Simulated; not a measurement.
# Charge state 0 of V_O (F centre) in SiO2 (P3_121)

Wanted: the geometry of V_O (F centre) at charge 0 in SiO2 (P3_121), and the states that it brings. We take a cell of 36 host atoms with 1 O taken out.

Main program and level: unnamed code; plane-wave PAW DFT, PBE; relaxation and single points of a defect supercell.

## Step 1: The structure

The cell holds 35 atoms: 12 Si and 23 O. Cell: a = 7.454 Å, b = 7.454 Å, c = 10.042 Å, α = 70.3°, β = 70.3°, γ = 71.4°. It derives from SiO2 (space group P3_121). Nearest the centre at fractional (0.477, 0.318, 0.469): Si4 at 1.63 Å, Si23 at 1.63 Å, O9 at 2.63 Å, O8 at 2.65 Å, O28 at 2.65 Å, O12 at 2.65 Å, O35 at 2.68 Å, O33 at 2.68 Å.

As a file:

```xyz
35
Lattice="-2.5105 4.3483 5.5095 5.0210 0.0000 5.5095 5.0210 8.6967 0.0000" Properties=species:S:1:pos:R:3 pbc="T T T"
Si    4.9035    4.3483    7.3460
Si   -0.1176    4.3483    7.3460
Si    3.8245    2.0724    3.6730
Si    1.3140    6.4207    3.6730
Si    1.3140    2.2760    0.0000
Si    1.3140    2.2760    5.5095
O     1.4394    1.1116    1.1312
O     3.9499    5.4599    6.6407
O     0.8281    5.0391    2.9677
O     0.8281    5.0391    8.4772
O     2.7535    2.5460    4.8042
O     0.2430    6.8943    4.8042
O     2.7535    6.1507    9.8878
O     3.9499    3.2367    2.5418
O     3.9499    3.2367    8.0513
O     5.8492    3.6576    6.2148
O     0.8281    3.6576    6.2148
Si    7.4140    8.6967    7.3460
Si    2.3930    8.6967    7.3460
Si    6.3351    6.4207    3.6730
Si    3.8245   10.7690    3.6730
Si    3.8245    6.6243    0.0000
Si    3.8245    6.6243    5.5095
O     3.9499    5.4599    1.1312
O     6.4605    9.8083    6.6407
O     3.3386    9.3875    2.9677
O     3.3386    9.3875    8.4772
O     5.2640    6.8943    4.8042
O     2.7535   11.2426    4.8042
O     5.2640   10.4991    4.3783
O     5.2640   10.4991    9.8878
O     6.4605    7.5851    2.5418
O     6.4605    7.5851    8.0513
O     8.3597    8.0059    6.2148
O     3.3386    8.0059    6.2148
```

The host's dielectric constants go in as inputs: (2.43, 2.43, 2.45) for the electrons alone, (4.56, 4.56, 4.79) with the ions, from a response run on this crystal (DFPT, PBE) at that run's own cell.

The cell's shortest repeat is 7.5 Å.

## Step 2: Relaxation, PBE

Each atom starts 0.05 Å or so off its site in a random direction. Forces are taken at the zone centre alone.

Input file q0.relax_smeared/input.yaml:

```yaml
crystal:
  lattice:
    - [-2.51051371, 4.3483373, 5.50947604]
    - [5.02102743, 0.0, 5.50947604]
    - [2.51051371, 4.3483373, 0.0]
  atoms:
    - { symbol: Si, position: [0.428373, 0.90496033, 0.571627] }
    - { symbol: Si, position: [0.928373, 0.40496033, 0.071627] }
    - { symbol: Si, position: [0.071627, 0.59503967, 0.40496033] }
    - { symbol: Si, position: [0.571627, 0.09503967, 0.90496033] }
    - { symbol: Si, position: [0.0, 0.0, 0.52341267] }
    - { symbol: Si, position: [0.5, 0.5, 0.02341267] }
    - { symbol: O, position: [0.02322688, 0.18208918, 0.23240853] }
    - { symbol: O, position: [0.52322688, 0.68208918, 0.73240853] }
    - { symbol: O, position: [0.47657355, 0.06207584, 0.68228875] }
    - { symbol: O, position: [0.97657355, 0.56207584, 0.18228875] }
    - { symbol: O, position: [0.30817366, 0.56380907, 0.27732863] }
    - { symbol: O, position: [0.80817366, 0.06380907, 0.77732863] }
    - { symbol: O, position: [0.47677312, 0.31791082, 0.93772459] }
    - { symbol: O, position: [0.97677312, 0.81791082, 0.43772459] }
    - { symbol: O, position: [0.02342645, 0.43792416, 0.72093815] }
    - { symbol: O, position: [0.52342645, 0.93792416, 0.22093815] }
    - { symbol: O, position: [0.19182634, 0.93619093, 0.64931135] }
    - { symbol: O, position: [0.69182634, 0.43619093, 0.14931135] }
  supercell: [1, 1, 2]
  defects: [{ vacancy: 12 }]
basis:
  ecutwfc: 420
  xc_grid: 2
hamiltonian:
  xc: pbe
kpoints:
  mp_grid: { grid: [1, 1, 1] }
scf:
  occupations: { method: fermi_dirac, width: 0.01 }
  max_iter: 60
output:
  forces: true
  charged_corrections: { epsilon: [2.43, 2.43, 2.45], static_epsilon: [4.56, 4.56, 4.79] }
relax:
  f_tol: 0.01
  max_steps: 80
  random_displacement: { amplitude: 0.05, seed: 7 }
checkpoint:
  write: "../q0.relax_smeared.run"
  compress: false
  write_wavefunctions: true
  write_every: 100000
```

Launch:

```console
$ dft run input.yaml --threads 4 --pin off --max-ram 7536MiB --backend cpu --events-out ev --progress --plain --runs-dir out
```

Numbers of over 12 decimals in the logs are rounded to 6 here.

Log:

```text
[... repeated set-up lines and file paths are left out, and long positions are rounded to six places ...]
Engine: dft, x86_64-unknown-linux-gnu
Pseudopotentials: kind: paw
Pseudopotential: Si, paw, valence charge 4, recommended cutoff 420 eV (normal), Si.paw
Pseudopotential: O, paw, valence charge 6, recommended cutoff 420 eV (normal), O.paw
Functional definition: PBE
  parameter kappa = 0.804
  parameter beta = 0.066725
  exchange = pbe_x(kappa = kappa, mu = beta*pi^2/3)
  correlation = pbe_c(beta = beta)
Crystal: 35 atoms, lattice volume = 481.156 Å³
Basis set: ecut = 420 eV, 9407 PW (Γ), exchange–correlation on 100×100×144 points (8 copies of the dense FFT grid, shifted against one another)
Bands: 128, of which v1, the nominal top of the filled ones, is band 93 counted from 1 (92 counted from 0)
Symmetry: 1 space group operations
k-points: 1
Non-local potential: Si, projectors of the file, l = 0: 2, l = 1: 2, l = 2: 2
Non-local potential: O, projectors of the file, l = 0: 2, l = 1: 2, l = 2: 1
PAW form: soft (Blöchl's): semilocal exchange-correlation on the pseudo side does not see the compensation charge
PAW one-centre angular grid: Si, 110 points (default); XC on 64 Gauss nodes
PAW one-centre angular grid: O, 110 points (default); XC on 64 Gauss nodes
Initial density: superposition of atomic densities (neutral atoms: chi_scale 0, normalization atom), corrected by the library's trained network
Initial wavefunctions: pseudopotential atomic-orbital guess
Functional: x = pbe(κ = 0.804, μ = 0.219515), c = pbe(β = 0.066725)
SCF iter   1: F=—  HF=-20716.598852 eV  |F-HF|=—  |Δ(HF+E_count)|=         —  Δρ=2.53e-3  dr2=3.82e-2  ethr=1.77e-3  ⟨swp⟩=6.0  Hψ=618  notcnv=0  defer=15
preconditioner: auto → Resta (q_TF=auto, 2.329 Å⁻¹)  ε∞=3.0  [insulator: Δε(μ)=3.904 eV  Ē_g=16.373 eV  σ=0.010 eV  W_gap=1.00  n_scr=102 (ndim 8)  ℏωp=23.1 eV  f_vac=0.147  D(μ)=0.00/eV (n_scr^D=0)  ε∞_Penn≈3.0]
SCF iter   2: F=—  HF=-20716.599873 eV  |F-HF|=—  |Δ(HF+E_count)|=   1.02e-3  Δρ=1.22e-3  dr2=9.06e-3  ethr=2.05e-5  ⟨swp⟩=3.0  Hψ=207  notcnv=0  defer=30
SCF iter   3: F=—  HF=-20716.601526 eV  |F-HF|=—  |Δ(HF+E_count)|=   1.65e-3  Δρ=5.29e-4  dr2=1.86e-3  ethr=4.87e-6  ⟨swp⟩=3.0  Hψ=177  notcnv=0  defer=30
SCF iter   4: F=—  HF=-20716.602643 eV  |F-HF|=—  |Δ(HF+E_count)|=   1.12e-3  Δρ=1.62e-4  dr2=1.51e-4  ethr=1.00e-6  ⟨swp⟩=2.0  Hψ=165  notcnv=0  defer=30
SCF iter   5: F=—  HF=-20716.602718 eV  |F-HF|=—  |Δ(HF+E_count)|=   7.41e-5  Δρ=8.42e-5  dr2=2.71e-5  ethr=8.09e-8  ⟨swp⟩=2.0  Hψ=172  notcnv=0  defer=30
SCF iter   6: F=—  HF=-20716.602723 eV  |F-HF|=—  |Δ(HF+E_count)|=   5.05e-6  Δρ=2.61e-5  dr2=2.92e-6  ethr=1.46e-8  ⟨swp⟩=2.0  Hψ=198  notcnv=0  defer=30
SCF iter   7: F=-20716.602724 eV  HF=-20716.602724 eV  |F-HF|=2.62e-7  |Δ(HF+E_count)|=   1.55e-6  Δρ=6.43e-6  dr2=2.59e-7  ethr=1.34e-9  ⟨swp⟩=4.0  Hψ=387  notcnv=0
SCF 1 converged in 7 iterations: F = -20716.602724 eV  dr2 = 2.59e-7
  greatest PAW one-centre occupation: 0.866 electrons in one spin orbital (limit 2), on the O atom at site 11 (counted from 0), in its partial waves of l = 0
relax step   1: F+E_penalty+E_count = -20716.60272438 eV  Δ(F+E_penalty+E_count) = +0.000e0 eV  max|allowed force component| = 3.772e0 eV/Å  Δτ_max = 0.0000 Å  (7 SCF iters, dr2 threshold 2.50e-6 eV, accepted)
[... the SCF cycles and remarks between the steps are left out from here to the last step ...]
relax step   2: F+E_penalty+E_count = -20717.75999180 eV  Δ(F+E_penalty+E_count) = -1.157e0 eV  max|allowed force component| = 2.273e0 eV/Å  Δτ_max = 0.1929 Å  (6 SCF iters, dr2 threshold 1.00e-4 eV, accepted)
relax step   3: F+E_penalty+E_count = -20718.37088318 eV  Δ(F+E_penalty+E_count) = -6.109e-1 eV  max|allowed force component| = 9.100e-1 eV/Å  Δτ_max = 0.1984 Å  (6 SCF iters, dr2 threshold 1.00e-4 eV, accepted)
relax step   4: F+E_penalty+E_count = -20718.52793965 eV  Δ(F+E_penalty+E_count) = -1.571e-1 eV  max|allowed force component| = 2.702e-1 eV/Å  Δτ_max = 0.2000 Å  (6 SCF iters, dr2 threshold 1.00e-4 eV, accepted)
relax step   5: F+E_penalty+E_count = -20718.56414101 eV  Δ(F+E_penalty+E_count) = -3.620e-2 eV  max|allowed force component| = 2.900e-1 eV/Å  Δτ_max = 0.0743 Å  (6 SCF iters, dr2 threshold 6.44e-6 eV, accepted)
relax step   6: F+E_penalty+E_count = -20718.58102142 eV  Δ(F+E_penalty+E_count) = -1.688e-2 eV  max|allowed force component| = 1.365e-1 eV/Å  Δτ_max = 0.0383 Å  (5 SCF iters, dr2 threshold 7.41e-6 eV, accepted)
relax step   7: F+E_penalty+E_count = -20718.59517951 eV  Δ(F+E_penalty+E_count) = -1.416e-2 eV  max|allowed force component| = 9.777e-2 eV/Å  Δτ_max = 0.2000 Å  (7 SCF iters, dr2 threshold 4.13e-6 eV, accepted)
relax step   8: F+E_penalty+E_count = -20718.60421875 eV  Δ(F+E_penalty+E_count) = -9.039e-3 eV  max|allowed force component| = 2.656e-2 eV/Å  Δτ_max = 0.0376 Å  (6 SCF iters, dr2 threshold 2.12e-6 eV, accepted)
SCF iter   1: F=—  HF=-20718.604076 eV  |F-HF|=—  |Δ(HF+E_count)|=         —  Δρ=6.41e-4  dr2=1.26e-3  ethr=7.01e-6  ⟨swp⟩=6.0  Hψ=362  notcnv=0  defer=31
SCF iter   2: F=—  HF=-20718.603792 eV  |F-HF|=—  |Δ(HF+E_count)|=   2.84e-4  Δρ=3.44e-4  dr2=3.69e-4  ethr=6.80e-7  ⟨swp⟩=1.0  Hψ=148  notcnv=0  defer=31
SCF iter   3: F=—  HF=-20718.603731 eV  |F-HF|=—  |Δ(HF+E_count)|=   6.06e-5  Δρ=8.38e-5  dr2=2.12e-5  ethr=1.98e-7  ⟨swp⟩=2.0  Hψ=168  notcnv=0  defer=31
SCF iter   4: F=—  HF=-20718.604493 eV  |F-HF|=—  |Δ(HF+E_count)|=   7.61e-4  Δρ=2.75e-5  dr2=1.91e-6  ethr=1.14e-8  ⟨swp⟩=2.0  Hψ=190  notcnv=0  defer=31
SCF iter   5: F=—  HF=-20718.604494 eV  |F-HF|=—  |Δ(HF+E_count)|=   7.18e-7  Δρ=6.25e-6  dr2=1.81e-7  ethr=1.03e-9  ⟨swp⟩=2.0  Hψ=168  notcnv=0  defer=31
SCF iter   6: F=-20718.604494 eV  HF=-20718.604494 eV  |F-HF|=5.64e-9  |Δ(HF+E_count)|=   4.53e-8  Δρ=2.85e-6  dr2=3.19e-8  ethr=5.38e-11  ⟨swp⟩=4.0  Hψ=388  notcnv=0
SCF 9 converged in 6 iterations: F = -20718.604494 eV  dr2 = 3.19e-8
relax step   9: F+E_penalty+E_count = -20718.60449367 eV  Δ(F+E_penalty+E_count) = -2.749e-4 eV  max|allowed force component| = 4.420e-3 eV/Å  Δτ_max = 0.0071 Å  (6 SCF iters, accepted)
NSCF: frozen V_eff on 1 k-points
the band table was solved once a step of the walk had ended and its energy, with any forces and stress, was formed, with the checks that follow a solve (700 applications of the Hamiltonian). They found nothing against the state; [...]
SCF converged after 6 iterations
Free energy (F): -20718.604494 eV
Harris-Foulkes:  -20718.604494 eV  (|F-HF|=5.64e-9)
Internal energy: -20718.604494 eV  (E = F + TS)
E sigma→0 (E₀):  -20718.604494 eV
Fermi energy:    5.031158 eV
--- Per-component energies (eV) ---
  E_band       = -900.546963
  E_kinetic    = 4632.485873
  E_local      = -12016.885160  (includes V_loc(G=0)·N_el)
  E_nonlocal   = 1389.321887
  E_hartree    = 4358.262871
  E_xc         = -2370.575241
  E_vxc        = -2742.156840  (∫ρ·V_xc dr)
  E_paw        = -9813.634227  (= ΣΔE_a)
  E_vpaw       = -879.902717  (= ΣTr[D̂ρ^β])
  E_aug_tail   = 0.059666  (compensation charges beyond the density's cutoff)
  E_ewald      = -6897.640163
  E_smearing   = -0.000000  (= −TS)
  E_closure    = 0.000000  (closes the sum)
  Σ components = -20718.604494   (vs F -20718.604494, Δ=0.00e0)
--- Forces (eV/Å), atoms counted from 1 ---
  atom   1  Si     0.00170489     0.00227116    -0.00066882
  atom   2  Si    -0.00259279    -0.00120282     0.00111833
  atom   3  Si     0.00257105     0.00109883    -0.00114371
  atom   4  Si    -0.00011515     0.00066365     0.00243452
  atom   5  Si    -0.00165350    -0.00012731     0.00193803
  atom   6  Si     0.00070616     0.00137946    -0.00037644
  atom   7  O      0.00226960    -0.00010653    -0.00202524
  atom   8  O     -0.00037143    -0.00255239    -0.00035335
  atom   9  O     -0.00136953    -0.00093026    -0.00058031
  atom  10  O      0.00016313     0.00090164    -0.00070438
  atom  11  O     -0.00151450    -0.00042216     0.00284837
  atom  12  O      0.00169601    -0.00020900     0.00040842
  atom  13  O      0.00095990     0.00017471    -0.00035867
  atom  14  O     -0.00080050    -0.00257502    -0.00002247
  atom  15  O     -0.00081314    -0.00295439     0.00257408
  atom  16  O      0.00123658    -0.00015668     0.00154551
  atom  17  O      0.00043203     0.00096847    -0.00122671
  atom  18  Si     0.00059628    -0.00253820    -0.00006692
  atom  19  Si    -0.00136419     0.00100255     0.00041006
  atom  20  Si    -0.00442046    -0.00324399    -0.00088180
  atom  21  Si    -0.00019759    -0.00021891    -0.00027453
  atom  22  Si    -0.00020930    -0.00053989     0.00140393
  atom  23  Si     0.00018253    -0.00125213    -0.00162009
  atom  24  O     -0.00090832     0.00118655    -0.00064511
  atom  25  O     -0.00194841    -0.00010391    -0.00144302
  atom  26  O      0.00125433     0.00087437    -0.00196693
  atom  27  O      0.00147005    -0.00258642     0.00004244
  atom  28  O      0.00224580     0.00387829     0.00077559
  atom  29  O      0.00121947     0.00126074     0.00136658
  atom  30  O     -0.00179653     0.00041254     0.00082390
  atom  31  O     -0.00030526     0.00041542     0.00101134
  atom  32  O      0.00088983     0.00360504    -0.00323436
  atom  33  O     -0.00033723    -0.00070644    -0.00001961
  atom  34  O      0.00008234     0.00207501     0.00016182
  atom  35  O      0.00103556     0.00022439    -0.00125325
  max |Σ_I F_I| component: 3.36e-5 eV/Å
--- Band table (eV) ---
  k-point 0: bands = ["-17.3168", "-16.8859", "-16.8457", "-16.7115", [... 120 left out ...] "13.0237", "13.2083", "13.3829", "13.4012"]
--- Relaxed structure (9 steps of the walk, 9 accepted, 0 SCFs on fresh bases) ---
  F+E_penalty+E_count = -20718.60449367 eV   max|allowed force component| = 4.420e-3 eV/Å
  atoms:
    - { symbol: Si, position: [0.429272, 0.902815, 0.297615] }
    - { symbol: Si, position: [0.930255, 0.414718, 0.034018] }
    - { symbol: Si, position: [0.074160, 0.603032, 0.201065] }
    - { symbol: Si, position: [0.569459, 0.126029, 0.456440] }
    - { symbol: Si, position: [-0.000200, 0.009603, 0.260140] }
    - { symbol: Si, position: [0.504016, 0.511378, 0.011404] }
    - { symbol: O, position: [0.020673, 0.190485, 0.113841] }
    - { symbol: O, position: [0.509845, 0.667759, 0.365515] }
    - { symbol: O, position: [0.465115, 0.047801, 0.373386] }
    - { symbol: O, position: [0.987403, 0.570554, 0.084693] }
    - { symbol: O, position: [0.311612, 0.570481, 0.140590] }
    - { symbol: O, position: [0.807305, 0.080080, 0.384549] }
    - { symbol: O, position: [0.977770, 0.824162, 0.220512] }
    - { symbol: O, position: [0.022802, 0.444798, 0.358215] }
    - { symbol: O, position: [0.547205, 0.949614, 0.125856] }
    - { symbol: O, position: [0.194203, 0.945656, 0.319615] }
    - { symbol: O, position: [0.692637, 0.455196, 0.076522] }
    - { symbol: Si, position: [0.419253, 0.920982, 0.795812] }
    - { symbol: Si, position: [0.913676, 0.399776, 0.532430] }
    - { symbol: Si, position: [0.065072, 0.579777, 0.693507] }
    - { symbol: Si, position: [0.573238, 0.095230, 0.962068] }
    - { symbol: Si, position: [0.003357, -0.007283, 0.750544] }
    - { symbol: Si, position: [0.498394, 0.459085, 0.491363] }
    - { symbol: O, position: [0.022389, 0.180589, 0.609051] }
    - { symbol: O, position: [0.519643, 0.693147, 0.864737] }
    - { symbol: O, position: [0.435936, 0.063091, 0.880649] }
    - { symbol: O, position: [0.932677, 0.561012, 0.600570] }
    - { symbol: O, position: [0.295995, 0.501594, 0.618542] }
    - { symbol: O, position: [0.803335, 0.045910, 0.874887] }
    - { symbol: O, position: [0.496920, 0.322243, 0.969600] }
    - { symbol: O, position: [1.009148, 0.806980, 0.697832] }
    - { symbol: O, position: [0.017684, 0.441282, 0.859225] }
    - { symbol: O, position: [0.532640, 0.987772, 0.624792] }
    - { symbol: O, position: [0.189073, 0.938608, 0.817938] }
    - { symbol: O, position: [0.683465, 0.407515, 0.562485] }
```

It took 9.2 s on 4 threads of Intel Xeon Platinum 8488C (Sapphire Rapids), shared host; peak memory 0.68 GiB.

Step by step:

```csv
step,energy less that of the first step (eV),largest force component (eV/Å)
1,0.0000,3.7722
2,-1.1573,2.2726
3,-1.7682,0.9100
4,-1.9252,0.2702
5,-1.9614,0.2900
6,-1.9783,0.1365
7,-1.9925,0.0978
8,-2.0015,0.0266
9,-2.0018,0.0044
```

The atoms that moved most (Å, from the sites as typed, ahead of the random displacement, the mean shift of all atoms taken out):

| atom | dx | dy | dz | length |
| --- | --- | --- | --- | --- |
| O28 | -0.392 | -0.219 | -0.404 | 0.604 |
| O33 | 0.290 | 0.173 | 0.331 | 0.473 |
| Si23 | -0.312 | -0.175 | -0.228 | 0.425 |
| O26 | 0.297 | 0.176 | -0.212 | 0.405 |
| O15 | 0.067 | 0.246 | 0.201 | 0.325 |
| O35 | -0.193 | -0.134 | -0.198 | 0.307 |
| O27 | 0.143 | -0.100 | -0.242 | 0.298 |
| O9 | 0.110 | 0.239 | -0.136 | 0.296 |

Final coordinates:

```xyz
35
Lattice="-2.5105 4.3483 5.5095 5.0210 0.0000 5.5095 5.0210 8.6967 0.0000" Properties=species:S:1:pos:R:3 pbc="T T T"
Si    4.9497    4.4549    7.3391
Si   -0.0823    4.3409    7.4101
Si    3.8512    2.0711    3.7310
Si    1.4950    6.4457    3.8318
Si    1.3549    2.2615    0.0518
Si    1.3596    2.2908    5.5943
O     1.4761    1.0799    1.1634
O     3.9081    5.3957    6.4880
O     0.9471    5.2697    2.8259
O     0.8111    5.0301    8.5835
O     2.7880    2.5777    4.8599
O     0.3062    6.8547    4.8890
O     2.7906    6.1694    9.9277
O     3.9747    3.2144    2.5762
O     4.0262    3.4740    8.2467
O     5.8654    3.6240    6.2800
O     0.9309    3.6773    6.3240
Si    7.5675    8.7440    7.3840
Si    2.3868    8.6033    7.2364
Si    6.2298    6.3142    3.5528
Si    3.8696   10.8594    3.6829
Si    3.7235    6.5418   -0.0216
Si    3.5210    6.4404    5.2752
O     3.9086    5.3941    1.1183
O     6.5176    9.7799    6.6818
O     3.6441    9.5543    2.7494
O     3.4908    9.2786    8.2294
O     4.8811    6.6663    4.3943
O     2.6066   11.1018    4.6789
O     5.2389   10.5931    4.5132
O     5.0222   10.4569   10.0059
O     6.4855    7.5493    2.5287
O     6.7595    7.7497    8.3767
O     8.3450    7.9355    6.2129
O     3.1545    7.8637    6.0107
```

The largest force component ends at 0.0044 eV/Å, within the tolerance of 0.01 eV/Å. The energy fell by 2.00 eV, counted from the randomly displaced start.

Neighbours of the ideal centre at the end:

```
atom  distance (Å)
Si23         1.216
 Si4         1.403
 O28         2.189
 O35         2.400
 O33         2.423
  O8         2.521
  O9         2.539
 O12         2.597
```

Among the atoms that came to bonding distance: Si4–Si23 2.49 Å (from 3.12).

(Part 1 of 2 ends here.)

[Logs are printed without paths, hosts, clocks, repeated set-up lines and the standing remarks that a program may print on its own settings, such as how far it seeks lower states.]

[Hosts, paths, dates, database ids (printed as entryN), source tags and the programs' standing remarks are cut or masked in the printed files.]

[A defect's name tells the site on which it was built; relaxed atoms can leave that site.]

[For some hosts the program warned that the k-mesh of the response run may be too coarse for force constants and the static dielectric constant; such warnings are not shown here.]
